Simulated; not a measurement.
# Au on Al(110), quarter in the top layer, both faces: core shifts and d bands, part 3 of 4

Aim: core-level shifts, shell centres and work function of Au on Al(110), quarter in the top layer, both faces. Spin–orbit coupling is left out of the bands throughout.

DFT, PBEsol, plane-wave PAW, default files, scalar-relativistic.

So far, work function, upper face (eV): step 2 (the clean face) 3.93; step 3 (relaxing the atoms) 4.06.

**4. Bands by layer (continued)**

A(k,E), total over k along the path and E. Zero: Fermi level.

Ten even steps from '_' (0.07 eV⁻¹) to '@' (5.27 eV⁻¹), each cell a mean:
```
--..__..++--..--::::======....::++::@@....++::--::__....::..::::..--::::--
::::::::::::::--======--......**--++==**..::--..::::..----++__--==::::::::
__....____..--......__--::::++==..++======----::::--::::__++--..::________
__________::--________..--==::..##::**::==..::--..::%%..--..--++..________
______....--....______::++==--==..--__++....__::==--..==::..====..________
__..::..--::==--====++++----==----::____--++::==++..__--::==..------..____
==::__..::....==----::::--======--::::::====**....==--====::++__..::======
..::::::______--..__..::==::::--..__======**--::....::__::==..________....
____________::__----====::==--..::::______....==..__::..--++==..__________
____......::__..::::::..::==::____..________==..++++==++..::::--..________
__......::--..--::::------..::::::..________..##++==..==++..__::==::....__
--..____::..--::------..______::..::..__..::==--==::++--**________--==----
::::..::____..--....________::--::__========....--++++++..==__________::::
__..--::..::::..__________......__............::--**==++__..==..__________
__..::..--::::..__..........____::==........----::--++::==__..==..__....__
..::::::::--::::::..::::..____..--::::::::----------::--::==....====::....
----::::::::::::::::::::--------::--------------==----------++====--====--
++--::::::----------::::::--::----======------============------------==++
::--::--==--::....::::....__--::::========++**++--::::--**==::__..::--::::
__..--::::________________--______::======--::..________..++--==..________
__::::==::____________..::______::......__________________..++..++==..____
++..::____::::::::::::..______::__..__________________________++....++++++
```
Columns: k along the path (Å⁻¹) from 0 to 3.75 (not evenly spaced); rows upwards: E (eV) from -7.7 to 3.49.

A(k,E), top over k along the path and E. Zero: Fermi level.

Values in eV⁻¹, 12 rows by 16 columns, each cell a mean:
```
0.49 0.53 0.59 0.67 0.78 0.52 0.53 0.81 0.68 0.70 0.47 0.33 0.56 0.49 0.55 0.59
0.21 0.15 0.38 0.34 0.31 0.58 0.75 0.79 0.84 0.63 0.46 0.68 0.58 0.55 0.19 0.16
0.12 0.27 0.38 0.28 0.38 0.79 0.59 0.40 0.41 0.44 0.73 0.52 0.49 0.78 0.29 0.08
0.53 0.39 0.39 0.78 0.72 0.58 0.77 0.47 0.58 0.96 0.56 0.66 0.68 0.33 0.53 0.67
0.21 0.19 0.19 0.33 0.49 0.58 0.40 0.38 0.34 0.40 0.42 0.34 0.69 0.31 0.12 0.12
0.23 0.39 0.45 0.50 0.46 0.47 0.38 0.24 0.14 0.28 0.89 0.75 0.41 0.44 0.31 0.16
0.49 0.27 0.41 0.49 0.34 0.10 0.36 0.41 0.56 0.61 0.55 0.81 0.60 0.09 0.38 0.58
0.30 0.51 0.44 0.24 0.16 0.27 0.21 0.43 0.35 0.39 0.64 0.78 0.36 0.46 0.13 0.20
0.41 0.54 0.53 0.41 0.54 0.41 0.45 0.54 0.57 0.68 0.60 0.52 0.69 0.55 0.74 0.43
0.89 0.59 0.70 0.77 0.69 0.79 0.83 0.87 0.93 0.80 0.99 1.07 0.89 0.86 0.78 0.95
0.41 0.68 0.36 0.24 0.25 0.29 0.32 0.54 0.74 0.71 0.39 0.27 0.69 0.67 0.31 0.32
0.54 0.33 0.31 0.28 0.32 0.21 0.24 0.28 0.10 0.07 0.06 0.05 0.10 0.55 0.74 0.73
```
Columns: k along the path (Å⁻¹) from 0 to 3.75 (not evenly spaced); rows upwards: E (eV) from -7.7 to 3.49.

A(k,E), middle over k along the path and E. Zero: Fermi level.

Ten even steps from '_' (0.01 eV⁻¹) to '@' (2.28 eV⁻¹), each cell a mean:
```
..______==..__::....==::::......--::@@....--......____....__......::......
..............::::::::..__..__==..**::--....::__....__....--__..++........
__________..........__--..::--::..==--::::........::....__::....::________
__________--..________....::..__**..##::::..::::__..++..::__..==__________
__________::....______::--::::==..==__**....__..--::__--::__::==__________
____..__::..==..--------::..--::::..____==--::----____::..::..::::..______
::..____..__..--::::....--==::::--......++--==....::::::::..**____..::::::
........______==______::==::..==..__::----##....____..__..--..__________..
____________..__======--..==--__....______..::::____..__::**--____________
__________..____......__::==..______________**..--==----..--..::__________
__..____....__......::==--__--__..____________%%==::__--##____..::..______
::______..__....----::..____........______..----++::--::++________::::::::
....__..______--____________..--..__------::..__====--**..--__________....
____....__..::____________..__..____....________..++++::____--____________
____..__....::________....______::::________....::==##::::____--__________
__..__....::..__________________::..__..........::::::--..::____::::______
....__......__________________....::........::::::..........::......::....
::..______..__________________..__..........::::..........____........::::
__........__________________..____..::::::::--::..____..--..________....__
____..::..________________::________======--..__________..++....__________
__....--..____________..::______......____________________..++__::..______
::__::____..::....::::..__________::________________________..**..__..::::
```
Columns: k along the path (Å⁻¹) from 0 to 3.75 (not evenly spaced); rows upwards: E (eV) from -7.7 to 3.49.

Peaks of A(k,E) at the labelled points: for each region the eleven nearest the zero at most, each over 6 % of that point's highest, less those above the energy where the solved bands run out; weight and spread sum the levels within three half widths or 0.3 eV, so near peaks share levels. Peaks of the spectral function, the first 40 of 132 rows:

```
point  weight on  E (eV)  A (1/eV)  weight near the peak  rms spread of levels (eV)
    X      total   -3.58     1.037                 0.424                      0.105
    X      total   -2.68     2.905                 1.332                      0.092
    X      total   -2.54     2.714                 1.656                      0.159
    X      total   -2.28     1.711                 1.221                      0.204
    X      total      -2     1.122                 0.626                      0.131
    X      total   -0.02     3.388                 1.689                       0.13
    X      total    0.16     2.782                  1.83                      0.155
    X      total     0.4      1.36                 0.887                      0.122
    X      total    1.92     0.424                 0.112                      0.033
    X      total     2.6     1.588                 0.508                      0.049
    X      total    3.12     2.756                 1.364                       0.12
    X        top   -3.58     0.416                 0.182                      0.108
    X        top   -2.68     1.053                 0.484                      0.095
    X        top   -2.54     0.975                 0.606                      0.162
    X        top   -2.28     0.654                 0.449                        0.2
    X        top      -2     0.406                 0.235                      0.129
    X        top   -0.02     1.288                 0.647                      0.129
    X        top    0.16     1.083                 0.702                      0.154
    X        top     0.4     0.527                 0.347                      0.125
    X        top    1.92     0.184                 0.049                      0.032
    X        top     2.6     0.632                 0.201                      0.049
    X        top    3.12     1.093                 0.541                      0.119
    X     middle   -4.34     0.222                  0.08                      0.106
    X     middle   -3.58     0.204                  0.06                      0.044
    X     middle   -2.66       0.8                 0.363                      0.082
    X     middle   -2.54     0.763                 0.443                      0.151
    X     middle   -2.28     0.401                 0.322                      0.214
    X     middle      -2      0.31                 0.156                      0.135
    X     middle   -0.02      0.81                 0.393                      0.133
    X     middle    0.18     0.615                 0.424                      0.158
    X     middle     0.4     0.304                 0.192                      0.111
    X     middle     2.6      0.32                 0.104                      0.051
    X     middle    3.12     0.556                 0.276                      0.121
    Γ      total   -3.06     0.602                 0.239                      0.141
    Γ      total    -2.7     1.586                 0.505                      0.064
    Γ      total   -2.24     3.264                 1.631                      0.142
    Γ      total      -2     2.478                 1.447                      0.118
    Γ      total   -1.34     1.957                 0.499                      0.038
    Γ      total   -0.96      3.95                  1.35                      0.047
    Γ      total    0.08     1.528                 0.461                      0.072
```

The DOS has structure finer than the step of the table below, so its rows give means over 0.5 eV, whole bins alone (the curve runs from -12.6 to 3.27 eV). Peaks (eV: height): total -5.72: 19.3, -2.12: 11.8, 0.78: 13.9, 3.08: 16.8; Al 3p -2.12: 8.28, 0.78: 9.11, 3.08: 10.5; Al 3s -0.03: 3.80, 1.48: 3.37, 2.27: 2.95, 3.08: 3.23; Au 5d -5.62: 12.2; Au 6s -0.23: 0.289, 0.78: 0.411, 1.98: 0.372, 2.38: 0.335.

* holds the states left over by the projection beside any projected weight of its own. DOS against E, zero at the Fermi level; means over each step; values in states/eV/cell:

```
E (eV)  total   Al 3p  Al 3s    Au 5d   Au 6s   Au 6p*
 -11.5      0       0      0        0       0        0
 -11.0  0.250  0.0466  0.190   7.1e-5  0.0132   4.7e-4
 -10.5   1.81   0.561   1.16  0.00191  0.0804  0.00393
 -10.0   2.07   0.962   1.03  0.00672  0.0705  0.00579
  -9.5   3.62    1.82   1.60   0.0183   0.167   0.0138
  -9.0   4.09    2.26   1.62   0.0392   0.150   0.0185
  -8.5   4.15    2.43   1.50   0.0716   0.129   0.0218
  -8.0   4.18    2.49   1.42    0.131   0.112   0.0253
  -7.5   6.16    3.46   2.09    0.415   0.159   0.0381
  -7.0   6.87    3.72   2.17    0.745   0.184   0.0468
  -6.5   7.63    3.69   2.11     1.58   0.194   0.0589
  -6.0   13.2    4.10   2.57     6.31   0.157   0.0895
  -5.5   17.7    4.11   1.92     11.4   0.142   0.0968
  -5.0   14.5    3.96   1.73     8.55   0.161   0.0885
  -4.5   9.83    4.18   2.10     3.29   0.174   0.0904
  -4.0   9.48    5.00   2.33     1.83   0.205    0.108
  -3.5   8.47    4.78   2.28     1.10   0.196    0.120
  -3.0   9.49    5.86   2.43    0.834   0.203    0.159
  -2.5   8.72    5.85   2.03    0.499   0.176    0.166
  -2.0   11.2    7.78   2.47    0.454   0.241    0.242
  -1.5   9.47    6.55   2.15    0.353   0.183    0.244
  -1.0   9.75    6.47   2.36    0.325   0.239    0.355
  -0.5   7.67    4.96   1.97    0.221   0.170    0.350
   0.0   11.0    6.56   3.40    0.222   0.239    0.604
   0.5   12.7    8.25   3.25    0.193   0.267    0.723
   1.0   12.2    7.87   2.92    0.160   0.340    0.871
   1.5   11.1    6.72   2.89    0.141   0.273     1.05
   2.0   10.6    6.53   2.53    0.120   0.326     1.13
   2.5   11.8    7.28   2.61   0.0996   0.274     1.55
   3.0   15.3    9.58   3.02    0.117   0.233     2.37
```

This run's widths, added to any smearing of the DOS itself: Gaussian 0.2 eV, Lorentzian 0.2 eV plus 0.08 an eV of depth. The intensity by binding energy, zero at the Fermi level; values in % of the maximum within 13 eV:

```
binding energy (eV)  21.2 eV  40.8 eV  100 eV  1486.7 eV  5414.7 eV
               -1.0    0.826    0.802    1.38      0.925      0.873
               -0.5     1.18     1.13    2.32       1.39       1.29
                0.0     4.17     3.77    12.5       5.81       5.04
                0.5     6.10     5.60    17.0       7.95       6.95
                1.0     7.91     7.37    21.4       10.0       8.82
                1.5     8.73     8.28    22.6       10.7       9.42
                2.0     10.4     9.92    25.1       12.5       11.1
                2.5     11.8     11.3    24.0       13.7       12.5
                3.0     15.8     15.4    27.3       17.9       16.7
                3.5     21.0     20.6    30.8       22.9       21.9
                4.0     31.0     30.7    39.5       32.7       31.9
                4.5     50.2     49.9    55.6       51.3       50.8
                5.0     85.2     85.2    86.7       85.5       85.4
                5.5     99.0     99.0    99.2       99.1       99.0
                6.0     67.5     67.4    70.8       68.5       68.1
                6.5     32.6     32.3    38.6       34.1       33.5
                7.0     17.8     17.5    24.7       19.6       18.8
                7.5     10.9     10.6    17.6       12.6       11.9
                8.0     6.81     6.53    12.7       8.32       7.67
                8.5     4.72     4.44    10.2       6.18       5.59
                9.0     3.52     3.25    8.53       4.97       4.43
                9.5     2.67     2.43    6.93       4.02       3.55
               10.0     2.00     1.81    5.17       3.10       2.73
               10.5     1.51     1.36    3.75       2.36       2.10
               11.0     1.09     1.01    2.37       1.59       1.44
               11.5        -    0.779    1.52       1.07      0.991
               12.0        -    0.634    1.10      0.809      0.759
               12.5        -    0.533   0.865      0.653      0.617
```

Maxima picked by a test of local sharpness, so broad peaks and shoulders can be missing; peaks within 0.45 eV of a curve's cut are left out. Valence peaks, by row:

```
photon energy (eV)  binding energy (eV)  height (% of the maximum within 13 eV)  main shell  its share (%)
              21.2                  5.4                                     100       Au 5d          98.16
              40.8                  5.4                                     100       Au 5d          98.56
               100                  5.4                                     100       Au 5d           88.9
               100                 2.05                                    25.2       Al 3p          50.55
               100                  0.2                                   18.12       Al 3p          53.07
              1487                  5.4                                     100       Au 5d           96.2
              5415                  5.4                                     100       Au 5d          97.18
```

From the Fermi level. Table of planar mean, electrostatic potential by z:

```
z (Å)  planar mean, electrostatic potential (eV)
  0.0                                       4.08
  0.5                                       4.08
  1.0                                       4.08
  1.5                                       4.08
  2.0                                       4.08
  2.5                                       4.08
  3.0                                       4.08
  3.5                                       4.08
  4.0                                       4.07
  4.5                                       4.04
  5.0                                       3.93
  5.5                                       3.54
  6.0                                       2.24
  6.5                                      -1.60
  7.0                                      -5.16
  7.5                                      -7.57
  8.0                                      -6.64
  8.5                                      -4.52
  9.0                                      -4.56
  9.5                                      -4.34
 10.0                                      -4.24
 10.5                                      -5.11
 11.0                                      -4.47
 11.5                                      -4.20
 12.0                                      -4.55
 12.5                                      -4.49
 13.0                                      -5.69
 13.5                                      -8.06
 14.0                                      -5.84
 14.5                                      -2.86
 15.0                                       1.47
 15.5                                       3.31
 16.0                                       3.86
 16.5                                       4.02
 17.0                                       4.06
 17.5                                       4.07
 18.0                                       4.08
 18.5                                       4.08
 19.0                                       4.08
 19.5                                       4.08
 20.0                                       4.08
 20.5                                       4.08
```

Shapes are the site's partial DOS without matrix elements, which overweights lines from ligand s bands. Table of intensity by emission energy less the core level's binding energy, zero at the Fermi level; read off at these points; values in % of the unpolarised maximum:

```
emission energy less the core level's binding energy (eV)  Au L-beta5  Al K-beta  Al K-beta, E along x  Al K-beta, E along y  Al K-beta, E along z  Al L2,3
                                                    -12.0        17.6       3.20                  3.31                  3.39                  2.91     3.66
                                                    -11.0        23.0       7.00                  7.21                  7.36                  6.44     13.6
                                                    -10.0        30.9       17.1                  17.9                  18.1                  15.3     32.4
                                                     -9.0        42.4       29.5                  31.0                  31.5                  26.1     44.4
                                                     -8.0        58.6       38.6                  41.6                  42.6                  31.6     47.2
                                                     -7.0        78.4       50.0                  52.1                  53.4                  44.6     62.3
                                                     -6.0        95.4       56.7                  59.8                  63.4                  46.8     70.2
                                                     -5.2        99.9       59.5                  61.2                  64.9                  52.6     56.1
                                                     -5.0        99.4       60.1                  61.4                  65.7                  53.3     57.0
                                                     -4.0        88.1       69.6                  69.1                  73.2                  66.5     70.2
                                                     -3.0        70.1       82.1                  82.8                  85.1                  78.2     73.4
                                                     -2.1        54.8       98.8                  89.1                  97.7                   109     74.9
                                                     -2.0        53.2       99.8                  89.9                  96.8                   113     75.9
                                                     -1.0        39.8       89.5                  86.0                  87.4                  94.5     74.6
                                                      0.0        29.7       49.7                  46.7                  41.1                  51.1     62.0
                                                      1.0        22.4       6.81                  6.49                  6.41                  7.00     1.34
```

Shapes are the site's partial DOS without matrix elements, which overweights lines from ligand s bands. Emission peaks, by row:

```
                line  energy (eV)  height (%)
          Au L-beta5        -5.25         100
           Al K-beta        -1.95         100
Al K-beta, E along x         -2.8       84.54
Al K-beta, E along x        -1.95       90.06
Al K-beta, E along x        -1.15       87.81
Al K-beta, E along y         -2.1       97.91
Al K-beta, E along y        -1.25       89.72
Al K-beta, E along z        -1.85       114.7
             Al L2,3        -5.95       70.47
             Al L2,3        -3.85       71.73
             Al L2,3         -2.9       73.67
             Al L2,3           -2       76.11
             Al L2,3        -0.85       79.16
             Al L2,3        -0.15         100
```

Measured cost: 75 s on 4 threads of Arm Neoverse V2, shared host (SCF, states at listed k-points, fields at the nuclei and DOS, PBEsol, Al11Au, 24 atoms, k-mesh 6×8×1, cutoff 420 eV).

(Part 3 of 4 ends here.)

[Logs are printed without paths, hosts, clocks, repeated set-up lines and the standing remarks that a program may print on its own settings, such as how far it seeks lower states.]

[Hosts, paths, dates, database ids (printed as entryN), source tags and the programs' standing remarks are cut or masked in the printed files.]

[Maps of the electrostatic potential energy from the program leave out the sawtooth potential of an applied field or a dipole correction, so their vacuum need not be flat; work functions include it.]
